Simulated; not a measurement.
# Barriers and T(E) in SiC/Cd, part 5 of 5

Is SiC/Cd a contact for electrons or for holes? The semiconductor is SiC zinc blende(111), undoped, with its far face capped by hydrogen, and the metal is Cd hcp(0001), with SiC wurtzite(0001) between them (whole bilayers). After relaxation the nearest pair at the metal is Cd–Si at 3.09 Å, at a slant. The common net has a side of 3.09 Å, which strains the semiconductor by -0.2 %, the layer between by +0.0 % and the metal by +2.0 %, against typed lattice constants near PBE's. The first steps treat the bulk crystals alone.

PBE DFT, plane waves, PAW files (the session's first sound run).

So far, transmission at the Fermi level (a spin, zone mean): step 5 (the contact's transmission, atomic planes in the barrier 8 …) 7.2e-4; step 6 (43 atoms, atomic planes in the barrier 16, gap between the …) 3.2e-6. Also channels of the lower lead: step 5 0.00926.

## (7) The first cell with another functional

This step: LDA DFT, plane waves, PAW files; ballistic transmission by layer matching between semi-infinite leads.

System of this step: SiC/Cd. The cell holds 35 atoms: 11 C, 11 Si, 12 Cd and 1 H. Its edges and angles: a = 3.090 Å, b = 3.090 Å, c = 74.669 Å, α = 90.0°, β = 90.0°, γ = 120.0°. Regions: left electrode, 14 atoms (7 C and 7 Si); barrier, 8 atoms (4 C and 4 Si); right electrode, 12 atoms (12 Cd). Vacuum lies along c.

The first cell is run again with another functional of like gap, which tests the alignment more than the gap.

The input, input.yaml:

```yaml
crystal:
  lattice:
    - [3.09, 0.0, 0.0]
    - [-1.545, 2.6760184977, 0.0]
    - [0.0, 0.0, 74.6686848955]
  atoms:
    - { symbol: C, position: [0.66666667, 0.33333333, 0.1084792107] }
    - { symbol: Si, position: [0.0, 0.0, 0.1169587466] }
    - { symbol: C, position: [0.0, 0.0, 0.1423577166] }
    - { symbol: Si, position: [0.33333333, 0.66666667, 0.1508372525] }
    - { symbol: C, position: [0.33333333, 0.66666667, 0.1762362226] }
    - { symbol: Si, position: [0.66666667, 0.33333333, 0.1847157585] }
    - { symbol: C, position: [0.66666667, 0.33333333, 0.2101147286] }
    - { symbol: Si, position: [0.0, 0.0, 0.2185942645] }
    - { symbol: C, position: [0.0, 0.0, 0.2439932346] }
    - { symbol: Si, position: [0.33333333, 0.66666667, 0.2524727704] }
    - { symbol: C, position: [0.33333333, 0.66666667, 0.2778717405] }
    - { symbol: Si, position: [0.66666667, 0.33333333, 0.2863512764] }
    - { symbol: C, position: [0.66666667, 0.33333333, 0.3117446504] }
    - { symbol: Si, position: [0.0, 0.0, 0.320212234] }
    - { symbol: C, position: [0.0, 0.0, 0.3456237674] }
    - { symbol: Si, position: [0.33333333, 0.66666667, 0.3541418463] }
    - { symbol: C, position: [0.33333333, 0.66666667, 0.3796449223] }
    - { symbol: Si, position: [0.0, 0.0, 0.3881470129] }
    - { symbol: C, position: [0.0, 0.0, 0.4136596054] }
    - { symbol: Si, position: [0.33333333, 0.66666667, 0.4221566354] }
    - { symbol: C, position: [0.33333333, 0.66666667, 0.447788641] }
    - { symbol: Si, position: [0.0, 0.0, 0.4565940953] }
    - { symbol: Cd, position: [0.33333333, 0.66666667, 0.4903992283] }
    - { symbol: Cd, position: [0.66666667, 0.33333333, 0.5247846178] }
    - { symbol: Cd, position: [0.33333333, 0.66666667, 0.5590188304] }
    - { symbol: Cd, position: [0.66666667, 0.33333333, 0.597600353] }
    - { symbol: Cd, position: [0.33333333, 0.66666667, 0.6361818756] }
    - { symbol: Cd, position: [0.66666667, 0.33333333, 0.6747633982] }
    - { symbol: Cd, position: [0.33333333, 0.66666667, 0.7133449209] }
    - { symbol: Cd, position: [0.66666667, 0.33333333, 0.7519264435] }
    - { symbol: Cd, position: [0.33333333, 0.66666667, 0.7905079661] }
    - { symbol: Cd, position: [0.66666667, 0.33333333, 0.8290894887] }
    - { symbol: Cd, position: [0.33333333, 0.66666667, 0.8676710114] }
    - { symbol: Cd, position: [0.66666667, 0.33333333, 0.906252534] }
    - { symbol: H, position: [0.66666667, 0.33333333, 0.093747466] }
kpoints:
  mp_grid: { grid: [12, 12, 1] }
scf:
  occupations: { method: fermi_dirac, width: 0.1 }
  max_iter: 150
hamiltonian:
  xc: lda
efield:
  axis: 3
  dipole_correction: true
output:
  transmission:
    kmesh: [18, 18]
    e_range: [-2.5, 2.5]
    de: 0.05
    leads: [[5, 7], [28, 30]]
  dos: { projected: true, e_range: [-6, 5], de: 0.05 }
  write_potential: true
  write_density: true
  volumetric_format: npy
```

Command:

```sh
$ dft run input.yaml --threads 4 --pin off --max-ram 16384MiB --backend cpu --events-out ev --progress --plain --runs-dir out
```

Numbers of over 12 decimals in the logs are rounded to 6 here.

The log of the run:

```text
[...]
Crystal: 35 atoms, lattice volume = 617.428 Å³
Basis set: ecut = 420 eV, 11985 PW (Γ)
Bands: 200, of which v1, the nominal top of the filled ones, is band 165 counted from 1 (164 counted from 0)
Symmetry: 6 space group operations
[...]
k-points: 19 of 144 (time reversal used)
[...]
SCF iter   1: F=—  HF=-106802.135610 eV  |F-HF|=—  |Δ(HF+E_count)|=         —  Δρ=8.08e-3  dr2=7.19e0  ethr=1.77e-3  p=-0.057 e·Å  D=-1.66e-2 V/Å  ΔV_dip=1.24 eV  dr2_dipole=5.16e0  V_vac-E_F(+/−)=3.89/2.71 eV  ⟨swp⟩=7.6  Hψ=16133  notcnv=0  defer=221
[...]
SCF iter  18: F=-106801.952981 eV  HF=-106801.952981 eV  |F-HF|=8.04e-8  |Δ(HF+E_count)|=   1.03e-8  Δρ=4.17e-7  dr2=2.51e-8  ethr=3.04e-11  p=-0.052 e·Å  D=-1.52e-2 V/Å  ΔV_dip=1.13 eV  dr2_dipole=5.51e-8  V_vac-E_F(+/−)=4.11/3.03 eV  ⟨swp⟩=15.3  Hψ=12506  notcnv=0
[...]
SCF 1 converged in 18 iterations: F = -106801.952981 eV  dr2 = 2.51e-8
[...]
transmission: 224 of 2220 steps passed
transmission: 444 of 2220 steps passed
[...]
transmission: 2220 of 2220 steps passed
[...]
SCF converged after 18 iterations
Free energy (F): -106801.952981 eV
[...]
Internal energy: -106801.800666 eV  (E = F + TS)
E sigma→0 (E₀):  -106801.876823 eV
Entropy (-TS):   -0.152316 eV (-4.352 meV/atom)
Fermi energy:    9.185936 eV
Dipole field:    D = -0.015346 V/Å  (p = -0.052362 e·Å, saw-weighted, corrected)
Work function:   Φ+ = 4.1131 eV (in doubt: plateau slope 4.3e-1 eV/Å)   Φ− = 3.0241 eV (in doubt: plateau slope 1.2e-2 eV/Å)
[...]
--- Band table (eV; the first three rows and the last of 19) ---
  k-point 0: bands = [... 161 lower, 7.7104, 7.7477, 7.7477, 7.9045, 7.9045, 8.5688, 9.5643, 10.5461, ... 31 higher]
  k-point 1: bands = [... 161 lower, 7.5523, 7.6023, 7.6845, 7.8318, 7.8497, 8.7249, 9.7095, 10.6785, ... 31 higher]
  k-point 2: bands = [... 161 lower, 7.3616, 7.4622, 7.6146, 7.7349, 8.3192, 9.1823, 10.1287, 11.0539, ... 31 higher]
  k-point 18: bands = [... 161 lower, 9.5666, 9.5673, 9.6714, 9.6998, 9.8724, 9.8952, 9.9967, 10.1725, ... 31 higher]
--- Transmission ---
  basis      : 73 plane waves across, 60 finite elements along
  points     : 37, standing for a mesh of 18 x 18
[...]
channels       : 9.259259e-3 a spin
[...]
slowest decay  : 0.0790 /Å at (0.4444, 0.0000)
[...]
channels       : 7.191358e-1 a spin
[...]
slowest decay  : 0.0221 /Å at (0.4444, 0.0000)
  junction   : crystal 0 to crystal 1, 19.48 to 51.82 Å
    transmission   : 7.599639e-4 a spin
[...]
```

Run time: 3.6 min. Hardware: 4 threads of Arm Neoverse V2, shared host; peak memory 4 GiB; 14 min of CPU time.

Numbers from this step:

```yaml
free_energy: -106801.9530 eV
fermi_energy: 9.186 eV
transmission_at_the_fermi_level_a_spin_zone_mean: 7.60e-4
potential_step_in_the_lower_lead: 49.5 meV
potential_step_in_the_upper_lead: 14.8 meV
```

One spin. Table of transmission, zone mean by energy, zero at the Fermi level:

```
energy (eV)  transmission, zone mean
     -2.400                   0.0943
     -2.200                   0.0592
     -2.000                   0.0452
     -1.800                   0.0471
     -1.600                   0.0337
     -1.400                  0.00132
     -1.200                        0
     -1.000                        0
     -0.800                        0
     -0.600                        0
     -0.400                        0
     -0.200                        0
      0.000                   7.6e-4
      0.200                  0.00589
      0.400                  0.00926
      0.600                   0.0295
      0.800                   0.0219
      1.000                   0.0202
      1.200                   0.0268
      1.400                   0.0341
      1.600                   0.0935
      1.800                    0.110
      2.000                    0.202
      2.200                    0.254
      2.350                    0.276
      2.400                    0.268
```

One spin. Open channels, zone mean against energy, zero at the Fermi level:

```
energy (eV)  lower lead  upper lead
     -2.400        1.05       0.725
     -2.200       0.769       0.725
     -2.000       0.583       0.753
     -1.800       0.398       0.781
     -1.600       0.231       0.799
     -1.400      0.0463       0.744
     -1.200           0       0.818
     -1.000           0       0.781
     -0.800           0       0.707
     -0.600           0       0.799
     -0.400           0       0.651
     -0.200           0       0.645
      0.000     0.00926       0.719
      0.200      0.0648       0.904
      0.400      0.0648       0.978
      0.600       0.139       0.966
      0.800       0.176        1.08
      1.000       0.213        1.06
      1.200       0.306        1.06
      1.400       0.343        1.17
      1.600       0.472        1.13
      1.800       0.528        1.22
      2.000       0.602        1.16
      2.200       0.639        1.25
      2.400       0.769        1.35
```

Transmission over k1 and k2. At 0.0000 eV from the Fermi level.

Values in units of 1e-2, 12 rows by 16 columns, each cell a mean:
```
0.0 0.0 0.0 0.0 0.0 0.0 0.0 0.0 0.0 0.0 0.0 0.0 0.0 0.0 0.0 0.0
0.0 0.0 0.0 0.0 0.0 0.0 0.0 0.0 0.0 0.0 0.0 0.0 0.0 0.0 0.0 0.0
0.0 0.0 0.0 0.0 0.0 0.0 0.0 0.0 0.0 0.0 0.0 0.0 0.0 0.0 0.0 0.0
0.0 0.0 0.0 0.0 0.0 0.0 0.0 0.0 0.0 0.0 0.0 0.0 0.0 0.0 0.0 0.0
0.0 0.0 0.0 0.0 0.0 0.0 0.0 0.0 0.0 0.0 0.0 0.0 0.0 0.0 0.0 0.0
4.9 0.0 0.0 0.0 0.0 0.0 0.0 0.0 0.0 0.0 0.0 0.0 0.0 0.0 0.0 0.0
0.0 0.0 0.0 0.0 0.0 0.0 0.0 0.0 0.0 0.0 0.0 0.0 0.0 0.0 0.0 0.0
0.0 0.0 0.0 0.0 0.0 0.0 0.0 0.0 0.0 0.0 0.0 0.0 0.0 0.0 0.0 0.0
0.0 0.0 0.0 0.0 0.0 0.0 0.0 0.0 0.0 0.0 0.0 0.0 0.0 0.0 0.0 0.0
0.0 0.0 0.0 0.0 0.0 0.0 0.0 0.0 0.0 0.0 0.0 0.0 0.0 0.0 0.0 0.0
0.0 0.0 0.0 0.0 0.0 0.0 0.0 0.0 0.0 0.0 0.0 0.0 0.0 0.0 0.0 0.0
4.9 0.0 0.0 0.0 0.0 0.0 0.0 0.0 4.9 0.0 0.0 0.0 0.0 0.0 0.0 0.0
```
Columns: k1 (b1) from -0.5 to 0.444; rows upwards: k2 (b2) from -0.5 to 0.444.

Projected DOS an atom over height of the atomic layer and energy from the Fermi level. Layers: H C Si C Si C Si C Si C Si C Si C Si C Si C Si C Si C Si Cd Cd Cd Cd Cd Cd Cd Cd Cd Cd Cd Cd; projections on atoms miss part of the total, and the computed bands can run out at the top of the range; a column is the mean of 3 neighbouring layers, the last of those left over.

Ten even steps from '0' (0.000 states/eV) to '9' (0.695 states/eV), each cell a mean:
```
333333420000
335453430000
344344530000
334443430000
222223330000
112122321111
011111221111
001011022111
000000022222
000000032222
000000021111
000000021222
000000022222
232412122333
364635243333
485857553334
496869653343
486869763333
487868752333
475766552333
455656553222
544545442222
```
Columns: height of the atomic layer (Å) from 7.94 to 66.2 (not evenly spaced); rows upwards: energy from the Fermi level (eV) from -6 to 5.

The semiconductor's channels close between -1.40 and +0.00 eV. In the worse lead the potential repeats within 50 meV, which the program flags as too much for a lead, so a field runs through the lead, as a polar stacking gives, or the lead is short. At one or more of this run's solves the program warned of density in the dipole ramp over its bound, where dipole, forces and levels can be off.

## (8) A check of the settings

This step: PBE DFT, plane waves, PAW files; ballistic transmission by layer matching between semi-infinite leads; changed: output.transmission.kmesh = [14, 14].

It is meant to test whether the mesh across the current is converged. Where the input is shown as a difference, that is against the step before, not the twin.

Changes to input.yaml since step 7:

```diff
@@ -47,3 +47,3 @@
 hamiltonian:
-  xc: lda
+  xc: pbe
 efield:
@@ -53,3 +53,3 @@
   transmission:
-    kmesh: [18, 18]
+    kmesh: [14, 14]
     e_range: [-2.5, 2.5]
```

The log of the run:

```text
[...]
Crystal: 35 atoms, lattice volume = 617.428 Å³
Basis set: ecut = 420 eV, 11985 PW (Γ)
Bands: 200, of which v1, the nominal top of the filled ones, is band 165 counted from 1 (164 counted from 0)
Symmetry: 6 space group operations
[...]
k-points: 19 of 144 (time reversal used)
[...]
SCF iter   1: F=—  HF=-108827.080502 eV  |F-HF|=—  |Δ(HF+E_count)|=         —  Δρ=2.73e-3  dr2=4.29e0  ethr=1.77e-3  p=-0.057 e·Å  D=-1.66e-2 V/Å  ΔV_dip=1.24 eV  dr2_dipole=2.93e0  V_vac-E_F(+/−)=3.48/2.30 eV  ⟨swp⟩=7.4  Hψ=15947  notcnv=0  defer=228
[...]
SCF iter  16: F=-108827.018681 eV  HF=-108827.018681 eV  |F-HF|=1.12e-8  |Δ(HF+E_count)|=   1.42e-8  Δρ=1.18e-6  dr2=2.24e-8  ethr=3.04e-11  p=-0.045 e·Å  D=-1.31e-2 V/Å  ΔV_dip=0.98 eV  dr2_dipole=3.75e-11  V_vac-E_F(+/−)=3.75/2.83 eV  ⟨swp⟩=16.5  Hψ=14251  notcnv=0
[...]
SCF 1 converged in 16 iterations: F = -108827.018681 eV  dr2 = 2.24e-8
[...]
transmission: 140 of 1392 steps passed
transmission: 280 of 1392 steps passed
[...]
transmission: 1392 of 1392 steps passed
[...]
SCF converged after 16 iterations
Free energy (F): -108827.018681 eV
[...]
Internal energy: -108826.872091 eV  (E = F + TS)
E sigma→0 (E₀):  -108826.945386 eV
Entropy (-TS):   -0.146590 eV (-4.188 meV/atom)
Fermi energy:    9.535159 eV
Dipole field:    D = -0.013118 V/Å  (p = -0.044761 e·Å, saw-weighted, corrected)
Work function:   Φ+ = 3.7450 eV (in doubt: plateau slope 4.6e-1 eV/Å)   Φ− = 2.8275 eV (in doubt: plateau slope 1.3e-2 eV/Å)
[...]
--- Band table (eV; the first three rows and the last of 19) ---
  k-point 0: bands = [... 161 lower, 8.0281, 8.0570, 8.0570, 8.2191, 8.2191, 8.8944, 9.8926, 10.8730, ... 31 higher]
  k-point 1: bands = [... 161 lower, 7.8609, 7.9181, 7.9940, 8.1444, 8.1671, 9.0501, 10.0380, 11.0064, ... 31 higher]
  k-point 2: bands = [... 161 lower, 7.6664, 7.7733, 7.9250, 8.0337, 8.6333, 9.5068, 10.4586, 11.3861, ... 31 higher]
  k-point 18: bands = [... 161 lower, 9.8528, 9.9230, 9.9817, 10.0489, 10.1783, 10.2184, 10.4015, 10.4568, ... 31 higher]
--- Transmission ---
  basis      : 73 plane waves across, 58 finite elements along
  points     : 24, standing for a mesh of 14 x 14
[...]
channels       : 1.530612e-2 a spin
[...]
slowest decay  : 0.1111 /Å at (0.4286, 0.0000)
[...]
channels       : 8.010204e-1 a spin
[...]
slowest decay  : 0.0196 /Å at (0.3571, 0.0714)
  junction   : crystal 0 to crystal 1, 19.48 to 51.82 Å
    transmission   : 1.186315e-3 a spin
[...]
```

Elapsed: 3 min, on 4 threads; peak memory 4 GiB; 12 min of CPU time.

This number moved little. The mean transmission between -2.50 and +2.50 eV is 0.0533 against 0.0533 in the twin: no change within 1 %.

Side by side:

```
                                           quantity   this run  sound run  difference
transmission at the Fermi level (a spin, zone mean)  0.0011863   7.176e-4      4.7e-4
                         channels of the lower lead   0.015306  0.0092593     0.00605
                         channels of the upper lead    0.80102    0.71914      0.0819
```

The two runs differ clearly in the transmission at the Fermi level (a spin, zone mean): 0.00119 against 7.2e-4.

## (9) Outcome

- valence edge of the semiconductor lead against the Fermi level, 8 planes: -1.45 eV
- conduction edge of the semiconductor lead against the Fermi level, 8 planes: +0.00 eV
- valence edge of the semiconductor lead against the Fermi level, 16 planes: -1.45 eV
- conduction edge of the semiconductor lead against the Fermi level, 16 planes: -0.05 eV
- valence edge of the semiconductor lead against the Fermi level, LDA: -1.40 eV
- conduction edge of the semiconductor lead against the Fermi level, LDA: +0.00 eV

What this shows: The metal's Fermi level lies at the conduction edge of the semiconductor (edges at -1.45 and +0.00 eV), so no Schottky barrier is left for electrons in the semiconductor, and the layer between limits the current. The edges are read from the typed mesh and energy grid, to 0.05 eV at best; the semiconductor's potential still steps by 49 meV a period, so they depend on where the lead is cut. Adding 8 atomic planes to the layer under the metal moves the conduction edge by -0.05 eV, about one grid step or less. LDA moves the edges to -1.40 and +0.00 eV, 1.40 eV apart on the grid against 1.45 eV. The semiconductor is undoped and only a few nanometres thick, with its far face capped by hydrogen. A semilocal functional narrows gaps, and the two barriers add up to the gap, so their sum is too small. No spin-orbit coupling, phonons, disorder or image charges enter; the interfaces are ordered, one cell wide and lattice-matched by strain. Semilocal gaps are too small, which can bring a band edge of the barrier nearer to the Fermi level than it is.

[Logs are printed without paths, hosts, clocks, repeated set-up lines and the standing remarks that a program may print on its own settings, such as how far it seeks lower states.]

[Hosts, paths, dates, database ids (printed as entryN), source tags and the programs' standing remarks are cut or masked in the printed files.]
